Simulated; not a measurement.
# Stack of honeycomb BAs under 2H-MoSe2, shifted by two thirds of the diagonal in a perpendicular field

Wanted: the out-of-plane response of the stack of honeycomb BAs under 2H-MoSe2, shifted by two thirds of the diagonal. A positive field points along +c.

Method: plane-wave DFT, PBE-D3(BJ), built-in PAW.

Report form: the programs' logs are mostly left out.

### 1. The structure

The cell holds 5 atoms: 1 As, 1 B, 2 Se and 1 Mo. Its edges and angles: a = 3.355 Å, b = 3.355 Å, c = 44.181 Å, α = 90.0°, β = 90.0°, γ = 120.0°. Regions: layer 1: honeycomb BAs, 2 atoms (1 As and 1 B); layer 2: 2H-MoSe2, 3 atoms (2 Se and 1 Mo). Vacuum lies along c.

### 2. Relaxing the slab

The starting cell is a guess, so the in-plane lattice and the atoms are relaxed first, with the slab cut off from its images along the normal.

File input.yaml:

```yaml
crystal:
  lattice:
    - [3.355, 0.0, 0.0]
    - [-1.6775, 2.9055152297, 0.0]
    - [0.0, 0.0, 44.1810636749]
  atoms:
    - { symbol: As, position: [0.6666666667, 0.3333333333, 0.4255216701] }
    - { symbol: B, position: [0.3333333333, 0.6666666667, 0.4255216701] }
    - { symbol: Se, position: [0.0, 0.0, 0.4945557708] }
    - { symbol: Mo, position: [0.6666666667, 0.3333333333, 0.5345170504] }
    - { symbol: Se, position: [0.0, 0.0, 0.5744783299] }
  periodic: [true, true, false]
kpoints:
  mp_grid: { grid: [12, 12, 1] }
hamiltonian:
  xc: pbe
  dispersion: d3bj
scf:
  occupations: { method: fermi_dirac, width: 0.05 }
  convergence: { dr2_threshold: 1.0e-09 }
relax:
  f_tol: 0.004
  max_steps: 90
  cell: {}
output:
  write_potential: true
  write_density: true
  volumetric_format: npy
```

Command:

```bash
> dft run input.yaml --threads 2 --pin off --max-ram 4096MiB --backend cpu --events-out ev --progress --plain --runs-dir out
```

It took 2.3 min on 2 threads of Arm Neoverse V1, shared host; peak memory 0.78 GiB; 4.6 min of CPU time.

The steps of the relaxation:

```
step  energy less that of the first step (eV)  largest force component (eV/Å)  volume (Å³)
   1                                   0.0000                          1.6922       430.68
   2                                  -0.1294                          1.2968       427.89
   3                                  -0.2099                          0.2325       425.69
   4                                  -0.2112                          0.1837       424.65
   5                                  -0.2162                          0.0852       424.52
   6                                  -0.2196                          0.0099       424.49
   7                                  -0.2198                          0.0018       424.45
  8*                                  -0.2194                          0.0018       424.45
```

Relaxation steps marked * repeat the geometry before them on a plane-wave basis chosen anew for their cell, so energy and pressure can jump there.

Forces are held to the 6 operations that the run works with; a distortion that breaks them can't arise in this run.

```
cell as run  before  after  change
      a (Å)   3.355  3.331  -0.7 %
      b (Å)   3.355  3.331  -0.7 %
```

The atoms that moved most (Å, along periodic axes as changes of fractional coordinates times the final cell, across vacuum about the mean position):

```
atom     dx     dy      dz  length
 Se3  0.000  0.000   0.157   0.157
  B2  0.000  0.000  -0.087   0.087
 As1  0.000  0.000  -0.060   0.060
 Se5  0.000  0.000  -0.059   0.059
 Mo4  0.000  0.000   0.049   0.049
```

Final coordinates:

```xyz
5
Lattice="3.3306 0.0000 0.0000 -1.6653 2.8844 0.0000 0.0000 0.0000 44.1811" Properties=species:S:1:pos:R:3
As    1.6653    0.9615   18.7404
B     0.0000    1.9229   18.7129
Se    0.0000    0.0000   22.0066
Mo    1.6653    0.9615   23.6647
Se    0.0000    0.0000   25.3220
```

The lattice constant a goes from 3.355 to 3.331 Å.

### 3. Single point, field 0, start network

A sawtooth potential applies the field, turning back in the middle of the vacuum. With the dipole correction the typed value is the field outside the slab. The induced dipole is small, so the SCF threshold is tight.

The cell differs from the one that the last finished run ended in (c 44.181 → 24.609 Å).

File input.yaml:

```yaml
crystal:
  lattice:
    - [3.330646755, 0.0, 0.0]
    - [-1.6653233775, 2.8844247009, 0.0]
    - [0.0, 0.0, 24.6091361141]
  atoms:
    - { symbol: As, position: [0.6666666667, 0.3333333333, 0.3668367276] }
    - { symbol: B, position: [0.3333333333, 0.6666666667, 0.3657178358] }
    - { symbol: Se, position: [0.0, 0.0, 0.4995594042] }
    - { symbol: Mo, position: [0.6666666667, 0.3333333333, 0.5669355168] }
    - { symbol: Se, position: [0.0, 0.0, 0.6342821642] }
kpoints:
  mp_grid: { grid: [18, 18, 1] }
  band_path:
    path: [[0, 0, 0], [0.5, 0, 0], [0.33333333, 0.33333333, 0], [0, 0, 0]]
    npoints: 16
hamiltonian:
  xc: pbe
  dispersion: d3bj
scf:
  occupations: { method: fermi_dirac, width: 0.02585 }
  convergence: { dr2_threshold: 1.0e-10 }
efield:
  axis: 3
  dipole_correction: true
  ramp_position: 0.97
  ramp_width: 0.06
  amplitude: 0
output:
  dos: { projected: true, e_range: [-6, 5] }
  write_potential: true
  write_density: true
  volumetric_format: npy
  elf: true
```

The job ended after 31 s (2 threads; peak memory 0.7 GiB).

Numbers from this step:

```yaml
dipole_along_the_normal: -0.01087 e·Å
gap_along_the_path: 0.6673 eV
smallest_direct_gap_along_the_path: 0.6673 eV
step_between_the_vacuum_levels: 0.2048 eV
ionisation_energy_upper_face: 5.114 eV
electron_affinity_upper_face: 4.447 eV
ionisation_energy_lower_face: 4.909 eV
gap_the_smaller_of_path_and_mesh: 0.6673 eV
```

Running mean over a fixed 2.6 Å (it still follows the layers) of the planar mean; the ramp of the sawtooth is left out. Electron's electrostatic potential energy less the Fermi level against z:

z (Å), electron's electrostatic potential energy less the Fermi level (eV) and a bar from the least value:
```
        4       4.58 ##############################
        5       4.57 ##############################
        6       4.51 #############################
        7       3.40 ###########################
        8      -1.85 ################
        9      -4.56 ###########
       10      -2.29 ###############
       11       0.16 #####################
       12      -2.56 ###############
       13      -8.74 ##
       14      -9.83 
       15      -8.26 ###
       16      -2.01 ################
       17       1.90 ########################
       18       4.51 #############################
       19       4.77 ##############################
       20       4.78 ##############################
       21       4.78 ##############################
```

The density of states has structure finer than the step of the table below, so its rows give means over 0.25 eV, whole bins alone (the curve runs from -6 to 2.33 eV). Peaks (eV: height): -4.400: 14.8, -4.260: 9.88, -2.830: 8.73, -2.470: 8.81, -2.280: 9.35, 1.280: 13.5, 1.580: 12.2.

Table of density of states by energy, zero at the Fermi level of the run, which the smearing sets inside the gap; means over each step:

```
energy (eV)  density of states (states/eV a cell)
      -5.75                                  2.39
      -5.50                                  3.80
      -5.25                                  4.49
      -5.00                                  1.86
      -4.75                                  1.58
      -4.50                                  4.26
      -4.25                                  6.17
      -4.00                                  2.86
      -3.75                                  2.91
      -3.50                                  4.27
      -3.25                                  3.53
      -3.00                                  2.21
      -2.75                                  4.10
      -2.50                                  5.04
      -2.25                                  4.63
      -2.00                                  2.24
      -1.75                                  3.65
      -1.50                                  3.95
      -1.25                                  4.22
      -1.00                                  2.89
      -0.75                                  1.73
      -0.50                                 0.270
      -0.25                               0.00609
       0.00                                     0
       0.25                               0.00415
       0.50                                 0.175
       0.75                                 0.363
       1.00                                  1.47
       1.25                                  6.22
       1.50                                  4.89
       1.75                                  4.41
       2.00                                  3.94
```

Projected DOS per atom over height of the atomic layer and energy from the Fermi level. Layers: BAs Se Mo Se from below.

Values in states/eV, 22 rows by 4 columns, each cell a mean:
```
0.20 0.71 1.55 0.64
0.20 0.82 2.60 0.78
0.29 0.70 3.33 0.80
0.34 0.20 1.22 0.21
0.12 0.00 0.02 0.01
0.01 0.00 0.00 0.00
0.00 0.00 0.00 0.00
0.07 0.02 0.13 0.02
0.16 0.31 1.45 0.25
0.36 0.66 2.06 0.63
0.50 1.02 0.53 1.03
0.30 0.56 0.76 0.70
0.41 1.41 1.40 1.45
0.56 0.71 1.02 0.66
0.43 0.55 0.84 0.55
0.41 1.00 1.17 1.11
0.62 0.41 0.45 0.49
0.67 1.53 1.37 1.60
0.37 0.41 0.30 0.38
0.34 0.62 0.51 0.63
0.29 1.27 1.23 1.10
0.33 0.63 0.50 0.52
```
Columns: height of the atomic layer (Å) from 9.01 to 15.6 (not evenly spaced); rows upwards: energy from the Fermi level (eV) from -5.96 to 2.32.

The electronic bands at the labelled points (eV, zero at the Fermi level of the run, which the smearing sets inside the gap):

```
  point  band 29  band 30  band 31  band 32  band 33  band 34  band 35  band 36
      Γ    -1.80    -1.77    -1.77    -0.68     2.22     2.22     2.47     2.47
halfway    -2.69    -2.04    -1.77    -1.31     1.34     1.64     1.98     3.02
      M    -2.48    -1.45    -1.31    -1.28     1.16     1.26     1.72     2.36
halfway    -2.86    -2.47    -1.12    -0.83     0.92     1.23     2.01     2.57
      K    -3.51    -2.68    -0.61    -0.33     0.33     0.84     2.15     2.42
halfway    -2.86    -2.32    -1.51    -1.29     1.13     1.59     1.76     3.20
      Γ    -1.80    -1.77    -1.77    -0.68     2.22     2.22     2.47     2.47
```

Electrostatic potential energy in the ca plane at fractional y = 0.333, with atoms of As and Mo within 0.2 Å of it. With pseudopotentials it is smooth inside the atoms' cores, unlike the true potential.

Ten even steps from '0' (-41 eV) to '9' (6 eV), each cell a mean:
```
99999999999999986556899999888632478889999999
99999999999999965885799999997200047999999999
99999999999999867996689999986100027999999999
99999999999999866996699999996100027999999999
99999999999999975665899999988510158999999999
99999999999999997678999998888765688889999999
99999999999999998888999998778888888778999999
99999999999999998889999997668899987668999999
99999999999999998888999998778887888778999999
```
Columns run along c (16.0 Å, from fractional 0.11 to 0.76 of the cell; values clipped at the 3rd and 97th percentile), rows up along a (3.3 Å). Atoms in or near the plane, at fractional coordinates: As at (0.37, 0.67), Mo at (0.57, 0.67).

ELF in the ca plane at fractional y = 0.333, with atoms of As and Mo within 0.2 Å of it. It is the smooth field of the valence electrons, not physical close to the nuclei.

Ten even steps from '0' (0.00) to '9' (0.73), each cell a mean:
```
00000000000000001368888887301467643664367653
00000000000000013589864688510123337998434321
00000000000000013689732378610012249769622100
00000000000000013689842488610012348889523210
00000000000000002478887788400245535886345432
00000000000000001247899986202678853333478876
00000000000000000124678763115899985334799998
00000000000000000023567652016999986435799999
00000000000000000135799874104799874223689987
```
Columns run along c (16.0 Å, from fractional 0.04 to 0.69 of the cell), rows up along a (3.3 Å). Atoms in or near the plane, at fractional coordinates: As at (0.37, 0.67), Mo at (0.57, 0.67).

Valence density in the ca plane at fractional y = 0.333, with atoms of As and Mo within 0.2 Å of it. It is the smooth field of the valence electrons, not physical close to the nuclei.

Ten steps, logarithmic in the rise over the least value, from '0' (0 e/Å³) to '9' (25 e/Å³), each cell a mean:
```
00000000123321100001112344221110000000000000
00000000136752100000113566421100000000000000
00000000148973100000113677531000000000000000
00000000147973100000113566521000000000000000
00000000124542100001112455321100000000000000
00000000012221000011111222211110000000000000
00000000011111000012221111112211000000000000
00000000011111000012221111112221000000000000
00000000012211000011221111112211000000000000
```
Columns run along c (16.0 Å, from fractional 0.21 to 0.86 of the cell), rows up along a (3.3 Å). Atoms in or near the plane, at fractional coordinates: As at (0.37, 0.67), Mo at (0.57, 0.67).

The gap is 0.67 eV, with the valence edge 5.11 eV and the conduction edge 4.45 eV under the upper vacuum level.

### 4. Single point, field 0.1 V/Å

input.yaml: that of step 3 with these lines changed.

```diff
@@ -25,7 +25,6 @@
   dipole_correction: true
-  ramp_position: 0.97
-  ramp_width: 0.06
-  amplitude: 0
+  ramp_position: 0.9553
+  ramp_width: 0.0909
+  amplitude: 0.1
 output:
-  dos: { projected: true, e_range: [-6, 5] }
   write_potential: true
@@ -33,2 +32 @@
   volumetric_format: npy
-  elf: true
```

The job ended after 36 s (2 threads; peak memory 0.69 GiB; 70 s of CPU time).

The dipole is 0.0338 e·Å, 0.0447 e·Å from its value without field, and the gap 0.672 eV.

### 5. Atoms held, field -0.1 V/Å

input.yaml: that of step 4 with these lines changed.

```diff
@@ -27,3 +27,3 @@
   ramp_width: 0.0909
-  amplitude: 0.1
+  amplitude: -0.1
 output:
```

Run time: 35 s. Hardware: 2 threads; peak memory 0.69 GiB; 69 s of CPU time.

The dipole is -0.0556 e·Å, -0.0447 e·Å from its value without field, and the gap 0.663 eV.

### 6. Response, atoms held

This step: plane-wave DFT, PBE-D3(BJ), built-in PAW; response to a field along the normal, atoms held.

The dipoles give the slope, and the difference of two potentials shows where the field is screened.

This step gave:

```yaml
equivalent_conductor_thickness_p_eps_0ae: 8.422 Å
distance_between_the_outer_atoms: 6.609 Å
```

Dipole of the cell against applied field:

```
applied field (V/Å)  dipole of the cell (e·Å)
            -0.1000                   -0.0556
             0.0000                   -0.0109
             0.1000                    0.0338
```

Local field over the applied field, running mean. From the potentials at -0.1 and 0.1 V/Å; running mean over 2.8 Å. The local field over applied field by z:

```
z (Å)  local field over applied field
  4.5                           0.997
  5.0                           0.992
  5.5                           0.976
  6.0                           0.936
  6.5                           0.848
  7.0                           0.704
  7.5                           0.539
  8.0                           0.381
  8.5                           0.241
  9.0                           0.160
  9.5                           0.158
 10.0                           0.197
 10.5                           0.218
 11.0                           0.220
 11.5                           0.201
 12.0                           0.151
 12.5                          0.0927
 13.0                          0.0541
 13.5                          0.0353
 14.0                          0.0300
 14.5                          0.0422
 15.0                          0.0726
 15.5                           0.143
 16.0                           0.262
 16.5                           0.418
 17.0                           0.581
 17.5                           0.736
 18.0                           0.864
 18.5                           0.942
 19.0                           0.978
 19.5                           0.992
 20.0                           0.997
 20.5                           0.999
```

The induced electron density oscillates, so the rows of the table below give means over windows of 1 Å about each position, cut where the curve ends. Its maxima inside the range that stand out by 2 % of the span (Å: e/Å³ per V/Å): 7.8: 0.00392, 9.3: 1.5e-4, 11.5: 0.00185, 14.6: 5.6e-4. Its minima: 8.9: -3.0e-4, 10.1: -0.00219, 13.3: -3.4e-4, 16.7: -0.00355.

Electrons, planar mean, per unit field. Table of induced electron density by z; means over each step:

z (Å), induced electron density (e/Å³ per V/Å) and a bar from the least value:
```
        5    0.00003 ###############
        6    0.00031 ################
        7    0.00183 ########################
        8    0.00302 ##############################
        9   -0.00003 ##############
       10   -0.00153 ######
       11    0.00067 ##################
       12    0.00103 ####################
       13    0.00002 ##############
       14   -0.00002 ##############
       15   -0.00014 ##############
       16   -0.00158 ######
       17   -0.00278 
       18   -0.00070 ###########
       19   -0.00010 ##############
       20   -0.00001 ##############
```

The smaller of the gaps on the path and on the k-mesh, counted as 0 under 0.03 eV. The gap by applied field:

```
applied field (V/Å)  gap (eV)
            -0.1000     0.663
             0.0000     0.667
             0.1000     0.672
```

By hand: between -0.1 and 0.1 V/Å the dipole changes by 0.08943 e·Å, a slope of 0.4472 e·Å²/V. A perfect conductor of thickness t has p = ε₀AEt, so t = 180.95 × 0.4472 / 9.607 = 8.42 Å (e/ε₀ = 180.95 V·Å, A in Å²).

The induced dipole is that of a conductor 8.42 Å thick.

### 7. Outcome

```json
{
 "gap without field": "0.667 eV",
 "ionisation energy, upper face": "5.11 eV",
 "electron affinity, upper face": "4.45 eV",
 "step between the vacuum levels": "0.205 eV",
 "equivalent conductor thickness, atoms held": "8.42 Å"
}
```

What this shows: The induced dipole equals that of a perfect conductor 8.42 Å thick, while the outer atoms lie 6.61 Å apart; an out-of-plane ε follows only once a thickness t is chosen, by 1 − 1/ε = 8.42 Å / t. The two faces differ: the vacuum level above lies 0.20 eV higher than the one below. The gap stays within 0.01 eV of 0.67 eV over the fields run, up to 0.1 V/Å in size. Semilocal functionals give gaps that are too small, and excitons are not included. Spin-orbit coupling is left out, which matters for the bands of elements this heavy.

[Logs are printed without paths, hosts, clocks, repeated set-up lines and the standing remarks that a program may print on its own settings, such as how far it seeks lower states.]

[Hosts, paths, dates, database ids (printed as entryN), source tags and the programs' standing remarks are cut or masked in the printed files.]

[Maps of the electrostatic potential energy from the program leave out the sawtooth potential of an applied field or a dipole correction, so their vacuum need not be flat; planar profiles and work functions include it.]
